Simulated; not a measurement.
# VSiPd in the AlB2 type: electron–phonon coupling and resistivity

Question: is the lattice of VSiPd in the AlB2 type stable, and if so, what are its coupling constant and resistivity?

Program: an electronic-structure code. Level of theory: DFT PBE, scalar-relativistic, plane waves, PAW; PAW set soft_1. Results are calculated unless marked as measured.

The structure was built from a prototype and need not be the compound's stable phase.

## Step 1: The structure

The structure is hexagonal, space group P-6m2 (No. 187). Conventional cell: a = 3.764 Å, b = 3.764 Å, c = 3.952 Å, α = 90.00°, β = 90.00°, γ = 120.00°. V has 6 Si at 2.94 Å and 6 Pd at 2.94 Å nearest. Nearest to Si lie 3 Pd at 2.17 Å and 6 V at 2.94 Å. Nearest to Pd lie 3 Si at 2.17 Å and 6 V at 2.94 Å. Farther neighbours are not listed.

Structure file:

```cif
data_structure
_symmetry_space_group_name_H-M 'P 1'
_symmetry_Int_Tables_number 1
_cell_length_a 3.7639
_cell_length_b 3.7639
_cell_length_c 3.9521
_cell_angle_alpha 90.000
_cell_angle_beta 90.000
_cell_angle_gamma 120.000
_cell_volume 48.49
loop_
_atom_site_label
_atom_site_type_symbol
_atom_site_fract_x
_atom_site_fract_y
_atom_site_fract_z
_atom_site_occupancy
V1 V 0.00000 0.00000 0.00000 1
Si2 Si 0.33333 0.66667 0.50000 1
Pd3 Pd 0.66667 0.33333 0.50000 1
```

## Step 2: Relaxing cell and atoms

Lattice constant and positions set the bands and the force constants, so the cell is relaxed first.

input.yaml

```yaml
crystal:
  lattice:
    - [3.76389, 0.0, 0.0]
    - [-1.88195, 3.25963, 0.0]
    - [0.0, 0.0, 3.95209]
  atoms:
    - { symbol: V, position: [0.0, 0.0, 0.0] }
    - { symbol: Si, position: [0.33333333, 0.66666667, 0.5] }
    - { symbol: Pd, position: [0.66666667, 0.33333333, 0.5] }
kpoints:
  mp_grid: { grid: [9, 9, 8] }
hamiltonian:
  xc: pbe
  pseudopotentials: { kind: paw, paw: { folder: soft_1 } }
scf:
  occupations: { method: gaussian, width: 0.1 }
output:
  forces: true
  stress: true
  eigenvalues: true
relax:
  adjacent_minimum: "off"
  f_tol: 0.005
  max_steps: 80
  cell: { stress_tol: 0.05 }
```

Command:

```sh
$ dft run input.yaml --threads 4 --pin off --max-ram 12288MiB --backend cpu --events-out ev --progress --plain --runs-dir out
```

Numbers of over 12 decimals in the logs are rounded to 6 here.

Output:

```text
Engine: dft, x86_64-unknown-linux-gnu
Pseudopotentials: kind: paw
Pseudopotential: V, paw, valence charge 13, recommended cutoff 420 eV (normal), soft_1/V.paw
Pseudopotential: Si, paw, valence charge 4, recommended cutoff 420 eV (normal), soft_1/Si.paw
Pseudopotential: Pd, paw, valence charge 18, recommended cutoff 420 eV (normal), soft_1/Pd.paw
Functional definition: PBE
  parameter kappa = 0.804
  parameter beta = 0.066725
  exchange = pbe_x(kappa = kappa, mu = beta*pi^2/3)
  correlation = pbe_c(beta = beta)
Crystal: 3 atoms, lattice volume = 48.488 Å³
Basis set: ecut = 420 eV, 925 PW (Γ), exchange–correlation on 54×54×54 points (8 copies of the dense FFT grid, shifted against one another)
Bands: 22, of which v1, the nominal top of the filled ones, is band 18 counted from 1 (17 counted from 0)
Symmetry: 12 space group operations
Space group: P-6m2 (ITA 187), of the structure as read, at distance tolerance 3.6e-5 Å
k-points: 60 of 648 (time reversal used)
Non-local potential: V, projectors of the file, l = 0: 3, l = 1: 2, l = 2: 3, l = 3: 1
Non-local potential: Si, projectors of the file, l = 0: 2, l = 1: 2, l = 2: 1
Non-local potential: Pd, projectors of the file, l = 0: 2, l = 1: 2, l = 2: 2, l = 3: 1
PAW form: soft (Blöchl's): semilocal exchange-correlation on the pseudo side does not see the compensation charge
PAW one-centre angular grid: V, 590 points (default); XC on 64 Gauss nodes
PAW one-centre angular grid: Si, 110 points (default); XC on 64 Gauss nodes
PAW one-centre angular grid: Pd, 590 points (default); XC on 64 Gauss nodes
Initial density: superposition of atomic densities (chi_scale 0.1, normalization cell, long waves kept (reshape's long-wave potential 0.00 eV rms))
Initial wavefunctions: pseudopotential atomic-orbital guess
Functional: x = pbe(κ = 0.804, μ = 0.219515), c = pbe(β = 0.066725)
SCF iter   1: F=—  HF=-10535.662336 eV  |F-HF|=—  |Δ(HF+E_count)|=         —  Δρ=5.81e-1  dr2=2.82e2  ethr=3.10e-3  ⟨swp⟩=5.2  Hψ=5811  notcnv=0
preconditioner: auto → Kerker (q_TF=auto, 2.584 Å⁻¹)  [metal: Δε(μ)=0.003 eV  Ē_g=4.679 eV  σ=0.100 eV  W_gap=0.02  n_scr=20 (ndim 8)  ℏωp=23.2 eV  f_vac=0.000  D(μ)=2.68/eV (n_scr^D=20)]
SCF iter   2: F=—  HF=-10522.972065 eV  |F-HF|=—  |Δ(HF+E_count)|=    1.27e1  Δρ=1.73e-1  dr2=2.62e1  ethr=3.10e-3  ⟨swp⟩=3.0  Hψ=3311  notcnv=0  defer=14
SCF iter   3: F=—  HF=-10521.065261 eV  |F-HF|=—  |Δ(HF+E_count)|=    1.91e0  Δρ=6.60e-2  dr2=4.01e0  ethr=3.10e-3  ⟨swp⟩=2.3  Hψ=2558  notcnv=0  defer=1
SCF iter   4: F=—  HF=-10520.763262 eV  |F-HF|=—  |Δ(HF+E_count)|=   3.02e-1  Δρ=3.13e-2  dr2=9.73e-1  ethr=3.10e-3  ⟨swp⟩=1.9  Hψ=1708  notcnv=0
SCF iter   5: F=—  HF=-10520.662943 eV  |F-HF|=—  |Δ(HF+E_count)|=   1.00e-1  Δρ=1.14e-2  dr2=1.19e-1  ethr=2.78e-3  ⟨swp⟩=1.0  Hψ=1581  notcnv=0
SCF iter   6: F=—  HF=-10520.648336 eV  |F-HF|=—  |Δ(HF+E_count)|=   1.46e-2  Δρ=2.41e-3  dr2=4.37e-3  ethr=3.39e-4  ⟨swp⟩=1.2  Hψ=1571  notcnv=0
SCF iter   7: F=—  HF=-10520.647890 eV  |F-HF|=—  |Δ(HF+E_count)|=   4.46e-4  Δρ=6.36e-4  dr2=1.83e-4  ethr=1.25e-5  ⟨swp⟩=2.2  Hψ=1745  notcnv=0
SCF iter   8: F=—  HF=-10520.647871 eV  |F-HF|=—  |Δ(HF+E_count)|=   1.86e-5  Δρ=2.01e-4  dr2=2.86e-5  ethr=5.22e-7  ⟨swp⟩=2.2  Hψ=1782  notcnv=0
SCF iter   9: F=—  HF=-10520.647900 eV  |F-HF|=—  |Δ(HF+E_count)|=   2.87e-5  Δρ=5.44e-5  dr2=2.50e-6  ethr=8.16e-8  ⟨swp⟩=1.6  Hψ=1364  notcnv=0
SCF iter  10: F=-10520.647899 eV  HF=-10520.647899 eV  |F-HF|=4.84e-8  |Δ(HF+E_count)|=   2.95e-7  Δρ=1.17e-5  dr2=7.83e-8  ethr=2.86e-10  ⟨swp⟩=3.2  Hψ=5119  notcnv=0
SCF 1 converged in 10 iterations: F = -10520.647899 eV  dr2 = 7.83e-8
  greatest PAW one-centre occupation: 0.999 electrons in one spin orbital (limit 2), on the Pd atom at site 2 (counted from 0), in its partial waves of l = 0
relax step   1: F+E_penalty+E_count = -10520.64789935 eV  Δ(F+E_penalty+E_count) = +0.000e0 eV  max|allowed force component| = 1.357e-16 eV/Å  Δτ_max = 0.0000 Å  P = +2.878 GPa  Ω = 48.488 Å³  (10 SCF iters, dr2 threshold 1.00e-7 eV, accepted)
Crystal: 3 atoms, lattice volume = 47.821 Å³
Basis set: ecut = 420 eV, 901 PW (Γ), exchange–correlation on 54×54×54 points (8 copies of the dense FFT grid, shifted against one another)
Initial density: handed on by an earlier stage of this run
Initial wavefunctions: those handed on with the density
iter 1 solved again at ethr=6.02e-5 eV; its pass at ethr=3.10e-3 eV (dr2=2.11e-2 eV) is discarded
SCF iter   1: F=—  HF=-10521.043502 eV  |F-HF|=—  |Δ(HF+E_count)|=         —  Δρ=6.92e-3  dr2=2.07e-2  ethr=6.02e-5  ⟨swp⟩=1.3  Hψ=7138  notcnv=0
preconditioner: auto → Kerker (q_TF=auto, 2.590 Å⁻¹)  [metal: Δε(μ)=0.004 eV  Ē_g=5.327 eV  σ=0.100 eV  W_gap=0.02  n_scr=20 (ndim 8)  ℏωp=23.4 eV  f_vac=0.000  D(μ)=3.20/eV (n_scr^D=28)]
SCF iter   2: F=—  HF=-10521.041467 eV  |F-HF|=—  |Δ(HF+E_count)|=   2.04e-3  Δρ=3.42e-3  dr2=5.27e-3  ethr=5.90e-5  ⟨swp⟩=1.0  Hψ=1321  notcnv=0
SCF iter   3: F=—  HF=-10521.041004 eV  |F-HF|=—  |Δ(HF+E_count)|=   4.63e-4  Δρ=7.77e-4  dr2=3.11e-4  ethr=1.51e-5  ⟨swp⟩=1.8  Hψ=1636  notcnv=0
SCF iter   4: F=—  HF=-10521.040982 eV  |F-HF|=—  |Δ(HF+E_count)|=   2.21e-5  Δρ=1.59e-4  dr2=8.06e-6  ethr=8.88e-7  ⟨swp⟩=2.1  Hψ=1813  notcnv=0
SCF iter   5: F=—  HF=-10521.040949 eV  |F-HF|=—  |Δ(HF+E_count)|=   3.31e-5  Δρ=2.73e-5  dr2=3.17e-7  ethr=2.30e-8  ⟨swp⟩=2.0  Hψ=1871  notcnv=0
SCF iter   6: F=-10521.040949 eV  HF=-10521.040949 eV  |F-HF|=3.51e-8  |Δ(HF+E_count)|=   2.63e-8  Δρ=1.16e-5  dr2=6.08e-8  ethr=8.57e-10  ⟨swp⟩=4.6  Hψ=4664  notcnv=0
SCF 2 converged in 6 iterations: F = -10521.040949 eV  dr2 = 6.08e-8
relax step   2: F+E_penalty+E_count = -10521.04094896 eV  Δ(F+E_penalty+E_count) = -3.930e-1 eV  max|allowed force component| = 1.604e-16 eV/Å  Δτ_max = 0.0000 Å  P = +0.251 GPa  Ω = 47.821 Å³  energy of the carried Pulay correction = +2.354e-4 eV  (6 SCF iters, dr2 threshold 3.00e-7 eV, accepted)
Crystal: 3 atoms, lattice volume = 46.649 Å³
Basis set: ecut = 420 eV, 923 PW (Γ), exchange–correlation on 54×54×54 points (8 copies of the dense FFT grid, shifted against one another)
iter 1 solved again at ethr=2.43e-4 eV; its pass at ethr=3.10e-3 eV (dr2=8.49e-2 eV) is discarded
SCF iter   1: F=—  HF=-10521.355409 eV  |F-HF|=—  |Δ(HF+E_count)|=         —  Δρ=1.12e-2  dr2=8.49e-2  ethr=2.43e-4  ⟨swp⟩=1.0  Hψ=7116  notcnv=0
preconditioner: auto → Kerker (q_TF=auto, 2.601 Å⁻¹)  [metal: Δε(μ)=0.026 eV  Ē_g=5.321 eV  σ=0.100 eV  W_gap=0.15  n_scr=20 (ndim 8)  ℏωp=23.7 eV  f_vac=0.000  D(μ)=3.22/eV (n_scr^D=28)]
[...]
relax step   5: F+E_penalty+E_count = -10521.87421829 eV  Δ(F+E_penalty+E_count) = -2.599e-1 eV  max|allowed force component| = 1.879e-16 eV/Å  Δτ_max = 0.0000 Å  P = -0.036 GPa  Ω = 44.025 Å³  energy of the carried Pulay correction = +1.535e-3 eV  (6 SCF iters, dr2 threshold 3.00e-7 eV, accepted)
relax step   6: F+E_penalty+E_count = -10522.13329268 eV  Δ(F+E_penalty+E_count) = -2.591e-1 eV  max|allowed force component| = 1.234e-16 eV/Å  Δτ_max = 0.0000 Å  P = +0.566 GPa  Ω = 42.708 Å³  energy of the carried Pulay correction = +2.008e-3 eV  (6 SCF iters, dr2 threshold 3.00e-7 eV, accepted)
relax step   7: F+E_penalty+E_count = -10522.28953266 eV  Δ(F+E_penalty+E_count) = -1.562e-1 eV  max|allowed force component| = 1.187e-16 eV/Å  Δτ_max = 0.0000 Å  P = +2.145 GPa  Ω = 41.440 Å³  energy of the carried Pulay correction = +2.477e-3 eV  (6 SCF iters, dr2 threshold 3.00e-7 eV, accepted)
relax step   8: F+E_penalty+E_count = -10522.28502955 eV  Δ(F+E_penalty+E_count) = +4.503e-3 eV  max|allowed force component| = 1.072e-16 eV/Å  Δτ_max = 0.0000 Å  P = -4.459 GPa  Ω = 42.743 Å³  energy of the carried Pulay correction = +2.036e-3 eV  (6 SCF iters, dr2 threshold 3.00e-7 eV, rejected (line search))
relax step   9: F+E_penalty+E_count = -10522.30010413 eV  Δ(F+E_penalty+E_count) = -1.057e-2 eV  max|allowed force component| = 8.327e-17 eV/Å  Δτ_max = 0.0000 Å  P = +0.737 GPa  Ω = 41.560 Å³  energy of the carried Pulay correction = +2.443e-3 eV  (8 SCF iters, accepted)
relax step  10: F+E_penalty+E_count = -10522.30048860 eV  Δ(F+E_penalty+E_count) = -3.845e-4 eV  max|allowed force component| = 1.365e-16 eV/Å  Δτ_max = 0.0000 Å  P = +0.005 GPa  Ω = 41.733 Å³  energy of the carried Pulay correction = +2.382e-3 eV  (6 SCF iters, dr2 threshold 3.00e-7 eV, accepted)
relax step  11: F+E_penalty+E_count = -10522.30527310 eV  Δ(F+E_penalty+E_count) = -4.785e-3 eV  max|allowed force component| = 1.419e-16 eV/Å  Δτ_max = 0.0000 Å  P = +0.291 GPa  Ω = 41.733 Å³  stress off target by 4.43e-1 GPa  SCF on the basis re-selected at this cell (its energy is not comparable with the rows above)  (7 SCF iters)
relax step  12: F+E_penalty+E_count = -10522.30536738 eV  Δ(F+E_penalty+E_count) = -9.428e-5 eV  max|allowed force component| = 3.778e-17 eV/Å  Δτ_max = 0.0000 Å  P = +0.017 GPa  Ω = 41.784 Å³  energy of the carried Pulay correction = -2.476e-5 eV  (6 SCF iters, dr2 threshold 3.00e-7 eV, accepted)
iter 1 solved again at ethr=1.70e-7 eV; its pass at ethr=3.10e-3 eV (dr2=5.95e-5 eV) is discarded
SCF iter   1: F=—  HF=-10522.305354 eV  |F-HF|=—  |Δ(HF+E_count)|=         —  Δρ=1.72e-4  dr2=2.56e-7  ethr=1.70e-7  ⟨swp⟩=2.7  Hψ=8854  notcnv=0
preconditioner: auto → none  [metal: Δε(μ)=0.049 eV  Ē_g=5.706 eV  σ=0.100 eV  W_gap=0.27  n_scr=8 (ndim 8)  ℏωp=25.0 eV  f_vac=0.000  D(μ)=3.20/eV (n_scr^D=32)]
SCF iter   2: F=—  HF=-10522.305387 eV  |F-HF|=—  |Δ(HF+E_count)|=   3.26e-5  Δρ=8.61e-5  dr2=6.38e-8  ethr=7.30e-10  ⟨swp⟩=2.0  Hψ=1661  notcnv=0
SCF iter   3: F=—  HF=-10522.305394 eV  |F-HF|=—  |Δ(HF+E_count)|=   6.68e-6  Δρ=1.03e-6  dr2=3.26e-10  ethr=1.82e-10  ⟨swp⟩=1.0  Hψ=1320  notcnv=0
iter 4 did not close the SCF: its close was put off for the readings that it lacked (scf_convergence_deferred on its scf_iter line)
SCF iter   4: F=-10522.305394 eV  HF=-10522.305394 eV  |F-HF|=3.64e-12  |Δ(HF+E_count)|=  3.64e-12  Δρ=2.64e-7  dr2=8.95e-12  ethr=1.00e-12  ⟨swp⟩=2.1  Hψ=1925  notcnv=0
iter 5 did not close the SCF: its close was put off for the readings that it lacked (scf_convergence_deferred on its scf_iter line)
SCF iter   5: F=-10522.305394 eV  HF=-10522.305394 eV  |F-HF|=0.00e0  |Δ(HF+E_count)|=  3.64e-12  Δρ=1.28e-7  dr2=2.89e-12  ethr=1.00e-12  ⟨swp⟩=1.0  Hψ=1320  notcnv=0
iter 6 did not close the SCF: its close was put off for the readings that it lacked (scf_convergence_deferred on its scf_iter line)
SCF iter   6: F=-10522.305394 eV  HF=-10522.305394 eV  |F-HF|=1.82e-12  |Δ(HF+E_count)|=  3.64e-12  Δρ=1.38e-8  dr2=4.61e-14  ethr=1.00e-12  ⟨swp⟩=1.0  Hψ=1320  notcnv=0
iter 7 did not close the SCF: its close was put off for the readings that it lacked (scf_convergence_deferred on its scf_iter line)
SCF iter   7: F=-10522.305394 eV  HF=-10522.305394 eV  |F-HF|=1.82e-12  |Δ(HF+E_count)|=    0.00e0  Δρ=4.02e-9  dr2=3.58e-15  ethr=1.00e-12  ⟨swp⟩=1.0  Hψ=1320  notcnv=0
SCF iter   8: F=-10522.305394 eV  HF=-10522.305394 eV  |F-HF|=3.64e-12  |Δ(HF+E_count)|=  3.64e-12  Δρ=1.46e-9  dr2=4.87e-16  ethr=1.00e-12  ⟨swp⟩=2.0  Hψ=3364  notcnv=0
SCF 13 converged in 8 iterations: F = -10522.305394 eV  dr2 = 4.87e-16
relax step  13: F+E_penalty+E_count = -10522.30539354 eV  Δ(F+E_penalty+E_count) = -2.616e-5 eV  max|allowed force component| = 5.089e-17 eV/Å  Δτ_max = 0.0000 Å  P = +0.016 GPa  Ω = 41.784 Å³  stress off target by 2.50e-2 GPa  SCF on the basis re-selected at this cell (its energy is not comparable with the rows above)  (8 SCF iters)
basis re-selected at this cell: Δ(F+E_penalty+E_count) = -2.616e-5 eV, ΔP = -0.000 GPa vs the last step (what re-selecting the basis moved, of the pressure what is left beyond the Pulay correction that the steps carried, after the strain that the cell walked since its last selection, with what the two solves' SCF thresholds leave and, on support functions, any second-order correction that the steps lacked; it is no m [...]
SCF converged after 8 iterations
Free energy (F): -10522.305394 eV
Harris-Foulkes:  -10522.305394 eV  (|F-HF|=3.64e-12)
Internal energy: -10522.289406 eV  (E = F + TS)
E sigma→0 (E₀):  -10522.297400 eV
Entropy (-TS):   -0.015987 eV (-5.329 meV/atom)
Fermi energy:    16.626362 eV
--- Per-component energies (eV) ---
  E_band       = -331.228014
  E_kinetic    = 786.628503
  E_local      = -3547.014383  (includes V_loc(G=0)·N_el)
  E_nonlocal   = 472.030317
  E_hartree    = 1483.628184
  E_xc         = -312.062803
  E_vxc        = -371.307679  (∫ρ·V_xc dr)
  E_paw        = -5446.758068  (= ΣΔE_a)
  E_vpaw       = -638.822435  (= ΣTr[D̂ρ^β])
  E_aug_tail   = 0.001294  (compensation charges beyond the density's cutoff)
  E_ewald      = -3958.742451
  E_smearing   = -0.015987  (= −TS)
  E_closure    = 0.000000  (closes the sum)
  Σ components = -10522.305394   (vs F -10522.305394, Δ=0.00e0)
--- Forces (eV/Å), atoms counted from 1 ---
  atom   1  V      0.00000000     0.00000000     0.00000000
  atom   2  Si     0.00000000     0.00000000    -0.00000000
  atom   3  Pd    -0.00000000    -0.00000000    -0.00000000
  max |Σ_I F_I| component: 1.32e-16 eV/Å
--- Stress (GPa, compression-positive) ---
        0.024976      -0.000000       0.000000
       -0.000000       0.024976      -0.000000
        0.000000       0.000000      -0.000759
  P = ⅓ Tr σ = 0.0164 GPa (0.164 kbar)
--- Band table (eV; the first three rows and the last of 60) ---
  k-point 0: bands = [... 14 lower, 14.8264, 14.8264, 14.9000, 17.7650, 17.7650, 18.6845, 20.3260, 20.3260]
  k-point 1: bands = [... 14 lower, 15.2382, 15.2743, 15.2743, 17.4478, 17.4478, 18.8020, 20.7948, 20.8789]
  k-point 2: bands = [... 14 lower, 15.8965, 15.8965, 15.8991, 17.0243, 17.0243, 18.4899, 19.3760, 20.7956]
  k-point 59: bands = [... 14 lower, 14.1394, 14.9425, 15.8962, 16.0343, 17.8843, 18.0423, 18.4172, 18.4986]
--- Relaxed structure (11 steps of the walk, 10 accepted, 2 SCFs on fresh bases) ---
  F+E_penalty+E_count = -10522.30539354 eV   max|allowed force component| = 5.089e-17 eV/Å   (the final SCF, on the basis selected at the relaxed cell)
  cell:  # Å, volume = 41.7837 Å³
    - [4.175588, 3.2025039303776186e-6, 1.3262913434651343e-17]
    - [-2.087797, 3.616163, -6.631465526630641e-18]
    - [1.3926066432698237e-17, 0, 2.767202]
  atoms:
    - { symbol: V, position: [0, 0, 0] }
    - { symbol: Si, position: [0.333333, 0.666667, 0.5] }
    - { symbol: Pd, position: [0.666667, 0.333333, 0.5] }
```

Elapsed: 20 s, on 4 threads of AMD EPYC 7R13 (Zen 3), shared host; peak memory 0.49 GiB.

This run has no spin polarisation, although V can carry a moment.

Step by step:

```
step  energy less that of the first step (eV)  largest force component (eV/Å)  pressure (GPa)  volume (Å³)
   1                                   0.0000                          0.0000            2.88        48.49
   2                                  -0.3931                          0.0000            0.25        47.82
   3                                  -0.6971                          0.0000           -0.30        46.65
   4                                  -0.9665                          0.0000           -0.48        45.39
   5                                  -1.2263                          0.0000           -0.04        44.02
   6                                  -1.4854                          0.0000            0.57        42.71
   7                                  -1.6416                          0.0000            2.15        41.44
   8                                  -1.6371                          0.0000           -4.46        42.74
   9                                  -1.6522                          0.0000            0.74        41.56
  10                                  -1.6526                          0.0000            0.01        41.73
 11*                                  -1.6574                          0.0000            0.29        41.73
  12                                  -1.6575                          0.0000            0.02        41.78
 13*                                  -1.6575                          0.0000            0.02        41.78
```

Relaxation steps marked * repeat the geometry before them on a plane-wave basis chosen anew for their cell, so energy and pressure can jump there. Relaxation step 8 was tried and not accepted.

Forces are held to the 12 operations that the run works with; a distortion that breaks them can't arise in this run.

```
     cell as run  before  after   change
           a (Å)   3.764  4.176  +10.9 %
           b (Å)   3.764  4.176  +10.9 %
           c (Å)   3.952  2.767  -30.0 %
volume (Å³/atom)   16.16  13.93  -13.8 %
```

The relaxed structure:

```
V Si Pd
1.0
     4.17559    0.00000    0.00000
    -2.08780    3.61616    0.00000
     0.00000    0.00000    2.76720
V Si Pd
1 1 1
Direct
  0.00000 0.00000 0.00000
  0.33333 0.66667 0.50000
  0.66667 0.33333 0.50000
```

This step gave:

* pressure: 0.01640 GPa
* volume per atom: 13.93 Å³/atom
* metallic on mesh: yes
* gap on the k-mesh: 0 eV

The largest force is now zero by symmetry and the largest stress component 0.025 GPa.

## Step 3: Relaxation

The cell moved far, so the relaxation is started again from the new cell to confirm it.

input.yaml, the sections that differ from step 2:

```yaml
crystal:
  lattice:
    - [4.1755875402, 3.2025e-06, 0.0]
    - [-2.0877965436, 3.6161632843, 0.0]
    - [0.0, 0.0, 2.767201645]
  atoms:
    - { symbol: V, position: [0.0, 0.0, 0.0] }
    - { symbol: Si, position: [0.3333333333, 0.6666666667, 0.5] }
    - { symbol: Pd, position: [0.6666666667, 0.3333333333, 0.5] }
kpoints:
  mp_grid: { grid: [9, 9, 10] }
# hamiltonian, scf, output, relax: as in step 2
```

Output:

```text
[the first part of the log is left out]
  E_vxc        = -371.305172  (∫ρ·V_xc dr)
  E_paw        = -5446.759803  (= ΣΔE_a)
  E_vpaw       = -638.824403  (= ΣTr[D̂ρ^β])
  E_aug_tail   = 0.001294  (compensation charges beyond the density's cutoff)
  E_ewald      = -3958.742451
  E_smearing   = -0.017023  (= −TS)
  E_closure    = -0.000000  (closes the sum)
  Σ components = -10522.300857   (vs F -10522.300857, Δ=0.00e0)
[...]
--- Stress (GPa, compression-positive) ---
        0.011069      -0.000000       0.000000
       -0.000000       0.011069       0.000000
        0.000000       0.000000       0.028172
  P = ⅓ Tr σ = 0.0168 GPa (0.168 kbar)
--- Band table (eV; the first three rows and the last of 72) ---
[...]
--- Relaxed structure (1 steps of the walk, 1 accepted, 1 SCFs on fresh bases) ---
[...]
cell:  # Å, volume = 41.7837 Å³
    - [4.175588, 3.2025309718499904e-6, 0.0]
    - [-2.087797, 3.616163, 0.0]
    - [0.0, 0.0, 2.767201645]
  atoms:
    - { symbol: V, position: [0.0, 0.0, 0.0] }
    - { symbol: Si, position: [0.333333, 0.666667, 0.5] }
    - { symbol: Pd, position: [0.666667, 0.333333, 0.5] }
```

The job ended after 3.9 s (4 threads; peak memory 0.48 GiB; 14 s of CPU time).

Little changed from the start: no atom moved by 0.005 Å and no cell edge by 0.1 %.

This step gave:

```
pressure : 0.01677 GPa
```

The largest force is now zero by symmetry and the largest stress component 0.028 GPa.

(Continued in part 2 of 4.)

[Logs are printed without paths, hosts, clocks, repeated set-up lines and the standing remarks that a program may print on its own settings, such as how far it seeks lower states.]

[Hosts, paths, dates, database ids (printed as entryN), source tags and the programs' standing remarks are cut or masked in the printed files.]
